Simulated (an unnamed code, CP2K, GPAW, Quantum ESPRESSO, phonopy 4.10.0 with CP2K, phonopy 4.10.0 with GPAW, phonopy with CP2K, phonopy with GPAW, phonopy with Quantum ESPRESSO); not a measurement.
# KVS3 (Pm-3m): frozen phonons in the unit cell, part 2 of 2

Wanted: relaxed cell and Γ modes of KVS3 (Pm-3m), from more than one program.

Quantum ESPRESSO 7.5; DFT LDA, plane waves, GBRV ultrasoft pseudopotentials (first level; the others are named where they enter).

So far, highest optical zone-centre mode (no LO-TO term) (cm⁻¹): step 5 (from forces to phonons, Quantum ESPRESSO LDA (own cell)) 347.

The structure was built from a prototype and need not be the compound's stable phase.

## Step 7: Force constants by phonopy, GPAW LDA

Level of this step: DFT LDA, scalar-relativistic, plane waves, GPAW PAW setups (phonopy 4.10.0 with GPAW).

phonons.py

```python
import numpy as np
import phonopy

ph = phonopy.load('phonopy_disp.yaml', produce_fc=False, is_nac=False)
f = np.load('forces.npy')
ph.forces = f - f.mean(axis=1, keepdims=True)
ph.produce_force_constants()
ph.symmetrize_force_constants()
ph.run_qpoints([[0, 0, 0]])
print('THz', np.round(ph.qpoints.frequencies[0], 3))
ph.set_irreps([0, 0, 0], degeneracy_tolerance=0.05)
ph.show_irreps()
```

Started as:

```bash
$ python phonons.py
```

Output:

```text
THz [-2.113 -2.113 -2.113 -0.    -0.     0.     3.924  3.924  3.924  4.137
  4.137  4.137 10.312 10.312 10.312]

-------------------------------
  Irreducible representations
-------------------------------
q-point: [0. 0. 0.]
Point group: m-3m
Point group at q-point: m-3m

Original rotation matrices:

     1         2         3         4         5         6
 --------  --------  --------  --------  --------  --------
  1  0  0  -1  0  0   0 -1  0   0  1  0  -1  0  0   1  0  0
  0  1  0   0 -1  0   1  0  0  -1  0  0   0 -1  0   0  1  0
  0  0  1   0  0 -1   0  0  1   0  0 -1   0  0  1   0  0 -1

     7         8         9        10        11        12
 --------  --------  --------  --------  --------  --------
  0  1  0   0 -1  0   1  0  0  -1  0  0   0 -1  0   0  1  0
 -1  0  0   1  0  0   0 -1  0   0  1  0  -1  0  0   1  0  0
  0  0  1   0  0 -1   0  0 -1   0  0  1   0  0 -1   0  0  1

    13        14        15        16        17        18
 --------  --------  --------  --------  --------  --------
 -1  0  0   1  0  0   0  1  0   0 -1  0   0  0  1   0  0 -1
  0  1  0   0 -1  0   1  0  0  -1  0  0   1  0  0  -1  0  0
  0  0 -1   0  0  1   0  0 -1   0  0  1   0  1  0   0 -1  0

    19        20        21        22        23        24
 --------  --------  --------  --------  --------  --------
  0  0  1   0  0 -1   0  0  1   0  0 -1   0  0  1   0  0 -1
  0 -1  0   0  1  0  -1  0  0   1  0  0   0  1  0   0 -1  0
  1  0  0  -1  0  0   0 -1  0   0  1  0  -1  0  0   1  0  0

    25        26        27        28        29        30
 --------  --------  --------  --------  --------  --------
  0  0 -1   0  0  1   0  0 -1   0  0  1   0  0 -1   0  0  1
  1  0  0  -1  0  0   0 -1  0   0  1  0  -1  0  0   1  0  0
  0 -1  0   0  1  0  -1  0  0   1  0  0   0  1  0   0 -1  0

    31        32        33        34        35        36
 --------  --------  --------  --------  --------  --------
  0  0 -1   0  0  1   0  1  0   0 -1  0   1  0  0  -1  0  0
[...]
37        38        39        40        41        42
 --------  --------  --------  --------  --------  --------
[...]
43        44        45        46        47        48
 --------  --------  --------  --------  --------  --------
[...]
Transformation matrix:

 1.000  0.000  0.000
 0.000  1.000  0.000
 0.000  0.000  1.000

Rotation matrices after transformation matrix:

     E         i        C4        S4       C4^2       sgh
 --------  --------  --------  --------  --------  --------
[...]
C4        S4       C4^2       sgh       C2        sgd
 --------  --------  --------  --------  --------  --------
[...]
C4^2       sgh       C2        sgd       C3        S6
 --------  --------  --------  --------  --------  --------
[...]
C2        sgd       C3        S6        C4        S4
 --------  --------  --------  --------  --------  --------
[...]
C3        S6        C2        sgd       C3        S6
 --------  --------  --------  --------  --------  --------
[...]
C4        S4        C3        S6        C4        S4
 --------  --------  --------  --------  --------  --------
[...]
0  1  0   0 -1  0   0  0  1   0  0 -1   0  0  1   0  0 -1
  1  0  0  -1  0  0   1  0  0  -1  0  0   0 -1  0   0  1  0

    C3        S6        C2        sgd       C3        S6
 --------  --------  --------  --------  --------  --------
  0 -1  0   0  1  0  -1  0  0   1  0  0   0 -1  0   0  1  0
  0  0  1   0  0 -1   0  0  1   0  0 -1   0  0 -1   0  0  1
 -1  0  0   1  0  0   0  1  0   0 -1  0   1  0  0  -1  0  0

    C2        sgd       C3        S6        C4        S4
 --------  --------  --------  --------  --------  --------
 -1  0  0   1  0  0   0  1  0   0 -1  0   1  0  0  -1  0  0
  0  0 -1   0  0  1   0  0 -1   0  0  1   0  0 -1   0  0  1
  0 -1  0   0  1  0  -1  0  0   1  0  0   0  1  0   0 -1  0

Character table:

  1 (  -2.113): T1u
    ( 3,   0.0) ( 3, 180.0) ( 1,   0.0) ( 1, 180.0) ( 1, 180.0) ( 1,   0.0)
    ( 1,   0.0) ( 1, 180.0) ( 1, 180.0) ( 1,   0.0) ( 1, 180.0) ( 1,   0.0)
    ( 1, 180.0) ( 1,   0.0) ( 1, 180.0) ( 1,   0.0) ( 0,   0.0) ( 0,   0.0)
    ( 1, 180.0) ( 1,   0.0) ( 0,   0.0) ( 0,   0.0) ( 1,   0.0) ( 1, 180.0)
    ( 0,   0.0) ( 0,   0.0) ( 1, 180.0) ( 1,   0.0) ( 0,   0.0) ( 0,   0.0)
    ( 1,   0.0) ( 1, 180.0) ( 0,   0.0) ( 0,   0.0) ( 1,   0.0) ( 1, 180.0)
    ( 0,   0.0) ( 0,   0.0) ( 1, 180.0) ( 1,   0.0) ( 0,   0.0) ( 0,   0.0)
    ( 1, 180.0) ( 1,   0.0) ( 0,   0.0) ( 0,   0.0) ( 1,   0.0) ( 1, 180.0)

  4 (  -0.000): T1u
    ( 3,   0.0) ( 3, 180.0) ( 1,   0.0) ( 1, 180.0) ( 1, 180.0) ( 1,   0.0)
    ( 1,   0.0) ( 1, 180.0) ( 1, 180.0) ( 1,   0.0) ( 1, 180.0) ( 1,   0.0)
    ( 1, 180.0) ( 1,   0.0) ( 1, 180.0) ( 1,   0.0) ( 0,   0.0) ( 0,   0.0)
    ( 1, 180.0) ( 1,   0.0) ( 0,   0.0) ( 0,   0.0) ( 1,   0.0) ( 1, 180.0)
    ( 0,   0.0) ( 0,   0.0) ( 1, 180.0) ( 1,   0.0) ( 0,   0.0) ( 0,   0.0)
    ( 1,   0.0) ( 1, 180.0) ( 0,   0.0) ( 0,   0.0) ( 1,   0.0) ( 1, 180.0)
    ( 0,   0.0) ( 0,   0.0) ( 1, 180.0) ( 1,   0.0) ( 0,   0.0) ( 0,   0.0)
    ( 1, 180.0) ( 1,   0.0) ( 0,   0.0) ( 0,   0.0) ( 1,   0.0) ( 1, 180.0)

  7 (   3.924): T2u
[...]
10 (   4.137): T1u
[...]
13 (  10.312): T1u
    ( 3,   0.0) ( 3, 180.0) ( 1,   0.0) ( 1, 180.0) ( 1, 180.0) ( 1,   0.0)
    ( 1,   0.0) ( 1, 180.0) ( 1, 180.0) ( 1,   0.0) ( 1, 180.0) ( 1,   0.0)
    ( 1, 180.0) ( 1,   0.0) ( 1, 180.0) ( 1,   0.0) ( 0,   0.0) ( 0,   0.0)
    ( 1, 180.0) ( 1,   0.0) ( 0,   0.0) ( 0,   0.0) ( 1,   0.0) ( 1, 180.0)
    ( 0,   0.0) ( 0,   0.0) ( 1, 180.0) ( 1,   0.0) ( 0,   0.0) ( 0,   0.0)
    ( 1,   0.0) ( 1, 180.0) ( 0,   0.0) ( 0,   0.0) ( 1,   0.0) ( 1, 180.0)
    ( 0,   0.0) ( 0,   0.0) ( 1, 180.0) ( 1,   0.0) ( 0,   0.0) ( 0,   0.0)
    ( 1, 180.0) ( 1,   0.0) ( 0,   0.0) ( 0,   0.0) ( 1,   0.0) ( 1, 180.0)
```

Numbers from this step:

```yaml
highest_optical_zone_centre_mode_no_lo_to_term: 344.0 cm⁻¹
lowest_optical_zone_centre_mode: -70.49 cm⁻¹
```

No LO-TO term; unit eigenvectors of the mass-weighted matrix. The modes at Γ (shares of kinetic energy by element, %) (negative means imaginary):

```csv
mode,frequency (cm⁻¹),symmetry,K %,V %,S %
1,-70.5,T1u,6,66,28
2,-70.5,T1u,6,66,28
3,-70.5,T1u,6,66,28
4,0.0,T1u,21,27,52
5,0.0,T1u,21,27,52
6,0.0,T1u,21,27,52
7,130.9,T2u,0,0,100
8,130.9,T2u,0,0,100
9,130.9,T2u,0,0,100
10,138.0,T1u,73,0,27
11,138.0,T1u,73,0,27
12,138.0,T1u,73,0,27
13,344.0,T1u,0,6,94
14,344.0,T1u,0,6,94
15,344.0,T1u,0,6,94
```

The highest optical mode goes from 346.7 cm⁻¹ in the first level to 344.0 cm⁻¹ in the same cell.

## Step 8: Side by side: Quantum ESPRESSO LDA GBRV ultrasoft 40 (own cell) and GPAW LDA 600

Both runs label their modes, so like is set beside like.

Worked out from the results:

| Quantity | Value |
| --- | --- |
| root-mean-square difference | 4.86 cm⁻¹ |
| largest difference | 9.31 cm⁻¹ |

Optical modes, paired by symmetry label. Frequencies side by side, by row:

| q (reciprocal lattice) | mode | Quantum ESPRESSO LDA GBRV ultrasoft 40 (own cell) (cm⁻¹) | GPAW LDA 600 (cm⁻¹) |
| --- | --- | --- | --- |
| 0 0 0 | 1 | -61.18 | -70.49 |
| 0 0 0 | 2 | -61.18 | -70.49 |
| 0 0 0 | 3 | -61.18 | -70.49 |
| 0 0 0 | 7 | 131.1 | 130.9 |
| 0 0 0 | 8 | 131.1 | 130.9 |
| 0 0 0 | 9 | 131.1 | 130.9 |
| 0 0 0 | 10 | 138.6 | 138 |
| 0 0 0 | 11 | 138.6 | 138 |
| 0 0 0 | 12 | 138.6 | 138 |
| 0 0 0 | 13 | 346.7 | 344 |
| 0 0 0 | 14 | 346.7 | 344 |
| 0 0 0 | 15 | 346.7 | 344 |

The largest difference on the solved modes is 9.3 cm⁻¹, 2.7 % of the first level's highest frequency, on a mode that goes from 61i to 70i cm⁻¹.

## Step 9: Forces on displaced atoms, GPAW LDA dzp

Atomic orbitals (dzp) on a grid make a smaller and less complete basis than plane waves.

This step: DFT LDA, scalar-relativistic, numerical atomic orbitals (dzp), GPAW PAW setups (GPAW 26.7.0).

forces.py

```python
import os
import numpy as np
from ase.io import read, write
from gpaw import GPAW, FermiDirac
from glob import glob
from ase.parallel import parprint, world

def calculator(label):
    return GPAW(mode='lcao', basis='dzp', h=0.14, xc='LDA', kpts={'size': (8, 8, 8), 'gamma': True},
                occupations=FermiDirac(0.1), convergence={'density': 1e-7}, maxiter=200, txt=label + '.txt')

forces = []
for name in sorted(glob('POSCAR-*')):
    atoms = read(name, format='vasp')
    atoms.calc = calculator(name.replace('POSCAR', 'disp'))
    forces.append(atoms.get_forces())
    parprint(name, 'energy', round(atoms.get_potential_energy(), 6), 'eV  largest force', round(float(abs(forces[-1]).max()), 5), 'eV/A', flush=True)
if world.rank == 0:
    np.save('forces.npy', np.array(forces))
```

POSCAR

```
K  V  S 
 1.0000000000000000
     4.5618446000000006    0.0000000000000000    0.0000000000000000
     0.0000000000000000    4.5618446000000006    0.0000000000000000
     0.0000000000000000    0.0000000000000000    4.5618446000000006
 K   V   S  
   1   1   3
Direct
  0.0000000000000000  0.0000000000000000  0.0000000000000000
  0.5000000000000000  0.5000000000000000  0.5000000000000000
  0.5000000000000000  0.5000000000000000  0.0000000000000000
  0.5000000000000000  0.0000000000000000  0.5000000000000000
  0.0000000000000000  0.5000000000000000  0.5000000000000000
```

displace.py

```python
import phonopy
from phonopy.interface.calculator import read_crystal_structure, write_supercells_with_displacements

cell, info = read_crystal_structure('POSCAR', interface_mode='vasp')
ph = phonopy.Phonopy(cell, supercell_matrix=[1, 1, 1], primitive_matrix='P')
ph.generate_displacements(distance=0.02)
write_supercells_with_displacements('vasp', ph.supercell, ph.supercells_with_displacements)
ph.save('phonopy_disp.yaml')
print(len(ph.supercells_with_displacements), 'displaced supercells of', len(ph.supercell), 'atoms')
```

Started as:

```bash
$ python displace.py
$ mpirun -n 4 gpaw python forces.py
```

Output:

```text
POSCAR-001 energy -27.619923 eV  largest force 0.05723 eV/A
```

The run was cut off at its time limit.

The time allotted to this level ran out, so this level gives no phonons.

## Step 10: Displaced cells, CP2K GFN1-xTB

Extended tight binding keeps a minimal basis and fitted matrix elements, to save cost against DFT; its parameters were fitted to molecules.

This step: GFN1-xTB tight binding, periodic (CP2K 2026.2).

forces.py

```python
import os
import numpy as np
from ase.io import read, write
from ase.calculators.cp2k import CP2K
from glob import glob

INP = '''&FORCE_EVAL
 &DFT
  &QS
   METHOD xTB
   EPS_DEFAULT 1E-12
   &XTB
    GFN_TYPE 1
    DO_EWALD T
    CHECK_ATOMIC_CHARGES F
   &END
  &END
  &POISSON
   &EWALD
    EWALD_TYPE SPME
    ALPHA 1.0
    GMAX 75
   &END
  &END
  &KPOINTS
   SCHEME MONKHORST-PACK 8 8 8
   GAMMA_CENTERED T
  &END
  &SCF
   EPS_SCF 1E-6
   SCF_GUESS ATOMIC
   ADDED_MOS 10
   &DIAGONALIZATION
   &END
   &MIXING
    METHOD BROYDEN_MIXING
    ALPHA 0.2
    NBUFFER 10
   &END
   &SMEAR
    METHOD FERMI_DIRAC
    ELECTRONIC_TEMPERATURE 1160
   &END
  &END
 &END
&END'''

def calculator(label):
    return CP2K(command='mpirun -n 4 cp2k.psmp -s', label=label, xc=None, basis_set=None, basis_set_file=None, potential_file=None,
                pseudo_potential=None, cutoff=None, max_scf=200, poisson_solver=None, stress_tensor=False, print_level='MEDIUM', inp=INP)

forces = []
for name in sorted(glob('POSCAR-*')):
    atoms = read(name, format='vasp')
    atoms.calc = calculator(name.replace('POSCAR', 'disp'))
    forces.append(atoms.get_forces())
    print(name, 'energy', round(atoms.get_potential_energy(), 6), 'eV  largest force', round(float(abs(forces[-1]).max()), 5), 'eV/A', flush=True)
    atoms.calc.close()
np.save('forces.npy', np.array(forces))
```

POSCAR is that of step 9.

displace.py: that of step 9 with these lines changed.

```diff
@@ -5,3 +5,3 @@
 ph = phonopy.Phonopy(cell, supercell_matrix=[1, 1, 1], primitive_matrix='P')
-ph.generate_displacements(distance=0.02)
+ph.generate_displacements(distance=0.03)
 write_supercells_with_displacements('vasp', ph.supercell, ph.supercells_with_displacements)
```

Started as:

```bash
$ python displace.py
$ python forces.py
```

Output:

```text
POSCAR-001 energy -352.346159 eV  largest force 0.06216 eV/A
POSCAR-002 energy -352.348617 eV  largest force 0.1509 eV/A
POSCAR-003 energy -352.344493 eV  largest force 0.16245 eV/A
```

Numbers from this step:

- net force left over, by displaced cell: 0, 0, 0 eV/Å

The largest force components lie between 0.062 and 0.16 eV/Å.

## Step 11: Force constants by phonopy, CP2K GFN1-xTB

phonons.py is that of step 7.

Started as:

```bash
$ python phonons.py
```

Output:

```text
THz [-6.516 -6.516 -6.516 -0.    -0.     0.     2.746  2.746  2.746  3.274
  3.274  3.274  8.659  8.659  8.659]

-------------------------------
  Irreducible representations
-------------------------------
q-point: [0. 0. 0.]
Point group: m-3m
Point group at q-point: m-3m

Original rotation matrices:

     1         2         3         4         5         6
 --------  --------  --------  --------  --------  --------
  1  0  0  -1  0  0   0 -1  0   0  1  0  -1  0  0   1  0  0
  0  1  0   0 -1  0   1  0  0  -1  0  0   0 -1  0   0  1  0
  0  0  1   0  0 -1   0  0  1   0  0 -1   0  0  1   0  0 -1

     7         8         9        10        11        12
 --------  --------  --------  --------  --------  --------
[...]
13        14        15        16        17        18
 --------  --------  --------  --------  --------  --------
[...]
37        38        39        40        41        42
[...]
43        44        45        46        47        48
[...]
Transformation matrix:

 1.000  0.000  0.000
 0.000  1.000  0.000
[...]
C2        sgd       C3        S6        C4        S4
[...]
C3        S6        C2        sgd       C3        S6
[...]
C4        S4        C3        S6        C4        S4
[...]
C3        S6        C2        sgd       C3        S6
 --------  --------  --------  --------  --------  --------
[...]
C2        sgd       C3        S6        C4        S4
 --------  --------  --------  --------  --------  --------
[...]
0  0 -1   0  0  1   0  0 -1   0  0  1   0  0 -1   0  0  1
  0 -1  0   0  1  0  -1  0  0   1  0  0   0  1  0   0 -1  0

Character table:

  1 (  -6.516): T1u
    ( 3,   0.0) ( 3, 180.0) ( 1,   0.0) ( 1, 180.0) ( 1, 180.0) ( 1,   0.0)
    ( 1,   0.0) ( 1, 180.0) ( 1, 180.0) ( 1,   0.0) ( 1, 180.0) ( 1,   0.0)
    ( 1, 180.0) ( 1,   0.0) ( 1, 180.0) ( 1,   0.0) ( 0,   0.0) ( 0,   0.0)
[...]
4 (   0.000): T1u
[...]
7 (   2.746): T2u
[...]
10 (   3.274): T1u
[...]
13 (   8.659): T1u
[...]
( 0,   0.0) ( 0,   0.0) ( 1, 180.0) ( 1,   0.0) ( 0,   0.0) ( 0,   0.0)
    ( 1, 180.0) ( 1,   0.0) ( 0,   0.0) ( 0,   0.0) ( 1,   0.0) ( 1, 180.0)
```

Numbers from this step:

```yaml
highest_optical_zone_centre_mode_no_lo_to_term: 288.8 cm⁻¹
lowest_optical_zone_centre_mode: -217.3 cm⁻¹
```

No LO-TO term; unit eigenvectors of the mass-weighted matrix. The modes at Γ (shares of kinetic energy by element, %) (negative means imaginary):

```
mode  frequency (cm⁻¹)  symmetry  K %  V %  S %
   1            -217.3       T1u   10   67   23
   2            -217.3       T1u   10   67   23
   3            -217.3       T1u   10   67   23
   4               0.0       T1u   21   27   52
   5               0.0       T1u   21   27   52
   6               0.0       T1u   21   27   52
   7              91.6       T2u    0    0  100
   8              91.6       T2u    0    0  100
   9              91.6       T2u    0    0  100
  10             109.2       T1u   69    0   31
  11             109.2       T1u   69    0   31
  12             109.2       T1u   69    0   31
  13             288.8       T1u    0    6   94
  14             288.8       T1u    0    6   94
  15             288.8       T1u    0    6   94
```

Displacements in mode 3 (-217.3 cm⁻¹), the largest set to 1:
```
K1  -0.45  0.00  0.00
V2   1.00  0.00  0.00
S3  -0.52  0.00  0.00
S4  -0.52  0.00  0.00
S5   0.00  0.00  0.00
```

Displacements in mode 10 (109.2 cm⁻¹), the largest set to 1:
```
K1   1.00 -0.07  0.04
V2   0.03  0.00  0.00
S3  -0.48  0.03 -0.01
S4  -0.48  0.02 -0.02
S5  -0.32  0.03 -0.02
```

The highest optical mode goes from 347 cm⁻¹ in the first level to 289 cm⁻¹ in the same cell, which was relaxed with LDA and not with GFN1-xTB.

## Step 12: Side by side: Quantum ESPRESSO LDA GBRV ultrasoft 40 (own cell) and CP2K GFN1-xTB

Worked out from the results:

```yaml
root_mean_square_difference: 86.83 cm⁻¹
largest_difference: 156.2 cm⁻¹
```

Optical modes, paired by symmetry label. Frequencies side by side, by row:

```
q (reciprocal lattice)  mode  Quantum ESPRESSO LDA GBRV ultrasoft 40 (own cell) (cm⁻¹)  CP2K GFN1-xTB (cm⁻¹)
                 0 0 0     1                                                    -61.18                -217.3
                 0 0 0     2                                                    -61.18                -217.3
                 0 0 0     3                                                    -61.18                -217.3
                 0 0 0     7                                                     131.1                 91.61
                 0 0 0     8                                                     131.1                 91.61
                 0 0 0     9                                                     131.1                 91.61
                 0 0 0    10                                                     138.6                 109.2
                 0 0 0    11                                                     138.6                 109.2
                 0 0 0    12                                                     138.6                 109.2
                 0 0 0    13                                                     346.7                 288.8
                 0 0 0    14                                                     346.7                 288.8
                 0 0 0    15                                                     346.7                 288.8
```

The largest difference on the solved modes is 156.2 cm⁻¹, 45 % of the first level's highest frequency, on a mode that goes from 61i to 217i cm⁻¹.

## Step 13: The ladder

Results are set side by side.

Optical modes at the zone centre, no LO-TO term. Levels:

```csv
level,volume (Å³/atom),highest (cm⁻¹),median (cm⁻¹),lowest optical (cm⁻¹),imaginary modes
Quantum ESPRESSO LDA GBRV ultrasoft 40 (own cell),18.99,346.7,134.8,-61.2,3
GPAW LDA 600,18.99,344,134.4,-70.5,3
CP2K GFN1-xTB,18.99,288.8,100.4,-217.3,3
```

The highest mode spans 288.8 to 346.7 cm⁻¹ over the rows.

## Step 14: What came out

```json
{
  "space group after relaxation": "Pm-3m",
  "highest and lowest optical mode, Quantum ESPRESSO LDA GBRV ultrasoft 40 (own cell)": "347 and -61 cm⁻¹",
  "highest and lowest optical mode, GPAW LDA 600": "344 and -70 cm⁻¹",
  "highest and lowest optical mode, CP2K GFN1-xTB": "289 and -217 cm⁻¹",
  "highest optical zone-centre mode (no LO-TO term) (first level)": "346.7 cm⁻¹"
}
```

With Quantum ESPRESSO LDA the optical modes of KVS3 at the zone centre run from 61i to 347 cm⁻¹, so the structure is a saddle point at this level. In the first level's cell, GPAW LDA 600 misses Quantum ESPRESSO LDA GBRV ultrasoft 40 by 1.4 %, and CP2K GFN1-xTB, the farthest, misses it by 25 % of its highest frequency (root mean square). GPAW LDA 600 and CP2K GFN1-xTB stand 24 % apart by the same measure. Imaginary modes count as negative numbers here; near zero a small change of the force constants moves a frequency far, so these shares overstate differences in soft modes and another measure could rank the levels otherwise. No phonons were obtained from GPAW LDA dzp. Every level has imaginary modes at the zone centre, so this structure is a saddle point. Fitted and semiempirical models are trusted only near the systems that they were fitted to. These are harmonic frequencies at zero temperature: anharmonic shifts and linewidths and thermal expansion are left out. In a metal the frequencies hang on the k mesh and the smearing, most of all near Kohn anomalies. The runs are without spin polarisation, although the cell has an odd electron count or an open d or f shell, so a magnetic state was not tested. The unnamed code's run uses PAW files made for PBE under another functional. The structure is a hypothetical one, built on a prototype. The electrons are smeared by 0.0999611 and 0.1 eV in the forces, which acts like an electron temperature; in a metal or semimetal, modes can move by several per cent with it and with the k mesh.

[Host names and launcher messages were left out of these logs when they were recorded.]

[Logs are printed without paths, hosts, clocks, repeated set-up lines and the standing remarks that a program may print on its own settings, such as how far it seeks lower states.]

[Hosts, paths, dates, database ids (printed as entryN), source tags and the programs' standing remarks are cut or masked in the printed files.]
